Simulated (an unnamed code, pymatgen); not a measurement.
## HgW2I2O2: diffraction from a script

Aim: the powder lines of HgW2I2O2, from the structure by a short script. The structure is made up (other elements in a known structure type) and was relaxed with DFT (r2SCAN) in that symmetry; it need not be stable.

Library: pymatgen 2026.9.24; kinematic powder neutron diffraction, constant wavelength, bound coherent scattering lengths of natural elements, Lorentz factor 1/(sin² θ cos θ), nuclear scattering alone.

## Run 1: neutrons of λ = 1 Å

run.py:

```python
from pymatgen.analysis.diffraction.neutron import NDCalculator
from pymatgen.core import Lattice, Structure

s = Structure.from_spacegroup(
    "C2/m", Lattice.from_parameters(11.20928, 3.37789, 10.79813, 90, 111.71225, 90),
    ["Hg", "W", "I", "O"],
    [[0, 0.5, 0.5],
     [0.61, 0.5, 0.02284],
     [0.31794, 0, 0.75387],
     [0.14032, 0.5, 0.94749]], tol=1e-3)
print(s.composition.formula, "|", len(s), "sites | density %.3f g/cm^3" % s.density)
calc = NDCalculator(wavelength=1)
pat = calc.get_pattern(s, two_theta_range=(2, 25))
print("two_theta,d_spacing,intensity,reflections")
for tt, d, i, hkls in zip(pat.x, pat.d_hkls, pat.y, pat.hkls):
    if i < 2:
        continue
    print(f"{tt:.3f},{d:.4f},{i:.2f}," + " ".join("(" + " ".join(map(str, h["hkl"])) + ")x%d" % h["multiplicity"] for h in hkls))
```

```console
$ python run.py
```

```text
Hg2 W4 I4 O4 | 14 sites | density 7.467 g/cm^3
two_theta,d_spacing,intensity,reflections
5.714,10.0320,43.25,(0 0 1)x2
10.368,5.5338,11.22,(2 0 -1)x2
11.021,5.2070,5.03,(2 0 0)x2
11.442,5.0160,69.33,(0 0 2)x2
12.617,4.5502,33.15,(2 0 -2)x2
14.185,4.0494,37.57,(2 0 1)x2
16.646,3.4541,49.40,(2 0 -3)x2
17.905,3.2131,38.69,(1 1 0)x4
18.169,3.1668,6.77,(1 1 -1)x4
18.644,3.0867,34.36,(2 0 2)x2
19.428,2.9633,40.71,(1 1 1)x4
20.702,2.7827,82.64,(4 0 -1)x2
22.145,2.6035,3.24,(4 0 0)x2
22.390,2.5754,16.46,(1 1 2)x4
22.480,2.5652,5.35,(4 0 -3)x2
22.999,2.5080,48.47,(0 0 4)x2
23.024,2.5053,47.46,(3 1 -1)x4
23.440,2.4615,100.00,(1 1 -3)x4
23.643,2.4406,13.82,(3 1 -2)x4
24.892,2.3200,19.29,(4 0 1)x2
```

Run time: 1.4 s on 4 threads of INTEL(R) XEON(R) PLATINUM 8581C CPU @ 2.10GHz (Emerald Rapids) (shared host), peak memory 0.18 GiB.

20 lines are printed; the strongest is 1 1 -3 at 23.44° (d = 2.462 Å).

**Reading.** The cell of run 1 is monoclinic, C2/m. All indices obey h+k=2n, so the lattice is C-centred (C). The space group sets no further condition on zones or rows. Absences alone leave C2, Cm and C2/m; intensities must choose among them.

[Logs are printed without paths, hosts, clocks, repeated set-up lines and the standing remarks that a program may print on its own settings, such as how far it seeks lower states.]

[A formula made up here can match a known compound.]
